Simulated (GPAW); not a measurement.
## Pt chain with one Li atom in line: current against bias, fitted and tested on a withheld row

System: Pt chain with one Li atom in line, 16 Pt and 1 Li in the cell. Cell as run: a = 9.000, b = 9.000, c = 41.116 Å, angles 90.0, 90.0, 90.0°, 17 atoms. From the study “Geometry or basis: what sets the conductance of a Pt chain with one Li atom in line”.

Method: GPAW LCAO, PAW setups; relaxation of the junction within the symmetry of its start, lead ends held; GPAW LCAO, PAW setups; Landauer transmission from Green's functions with principal layers (ASE), zero bias (GPAW 26.7.0). Settings shared by all rows: DZP basis, PBE, grid spacing 0.2 Å, smearing width 0.1 eV, energies (-2, 2, 0.025) eV, broadening 0.0001 eV, 1×1×2 SCF mesh, 10 k-points along the leads, period 12 Å, temperature 300 K. The leads kept an estimated spacing and the cell its length, so the junction may be under some tension or compression. The geometry comes from the orbital basis, which tends to overbind, and kept the symmetry of the start, so a structure of lower symmetry may lie lower. The run had no spin polarisation, so a magnetic state, which chains and small molecules with open shells often have, wasn't tested. Spin-orbit coupling is left out, which matters for the heavy atoms here. The currents use the zero-bias T(E) throughout, which holds only while the bias is small against the distance to the nearest feature.

Current through one cell, from the zero-bias transmission. not self-consistent under bias; the bias window is split evenly.

Results; the value marked ? is withheld:

```tsv
bias (V)	current (μA)
0.1	1.80
0.2	3.57
0.5	?
1	14.10
1.5	18.22
2	21.61
```

Q: Fit the rows given and predict the current at bias = 0.5 V.

**Law.** With a transmission fixed at zero bias and a window split evenly, the current is odd in the bias: the first term is the conductance and the next ones follow the change of the transmission across the window. In symbols, I = c1 V + c3 V³ + c5 V⁵, with current in μA.

**Fit.** Least squares on 5 rows gives c1 = 16.7086, c3 = -2.7889 and c5 = 0.32865.

```tsv
bias (V)	computed	fit	computed − fit
0.1	1.80	1.668	0.132
0.2	3.57	3.320	0.250
1	14.10	14.248	-0.148
1.5	18.22	18.146	0.074
2	21.61	21.623	-0.013
```

In this fit the linear term is a conductance of 0.216 G₀ (G₀ = 77.48 μS).

**Prediction.** At bias = 0.5 V the law predicts 8.016 μA. The computed value is 8.34 μA, 0.324 above the prediction (4.0 % of it). The row lies between fitted rows, so this is an interpolation. The miss is 2.2 times the rms residual of the fit, 0.147.

The run (GPAW, transmission, PBE, LCAO, LiPt16, 17 atoms, k-mesh 1×1×2, basis dzp, transverse mesh 1×1) took 3 min on 1 thread of Arm Neoverse V2, shared host.

[Logs are printed without paths, hosts, clocks, repeated set-up lines and the standing remarks that a program may print on its own settings, such as how far it seeks lower states.]

[Hosts, paths, dates, database ids (printed as entryN), source tags and the programs' standing remarks are cut or masked in the printed files.]
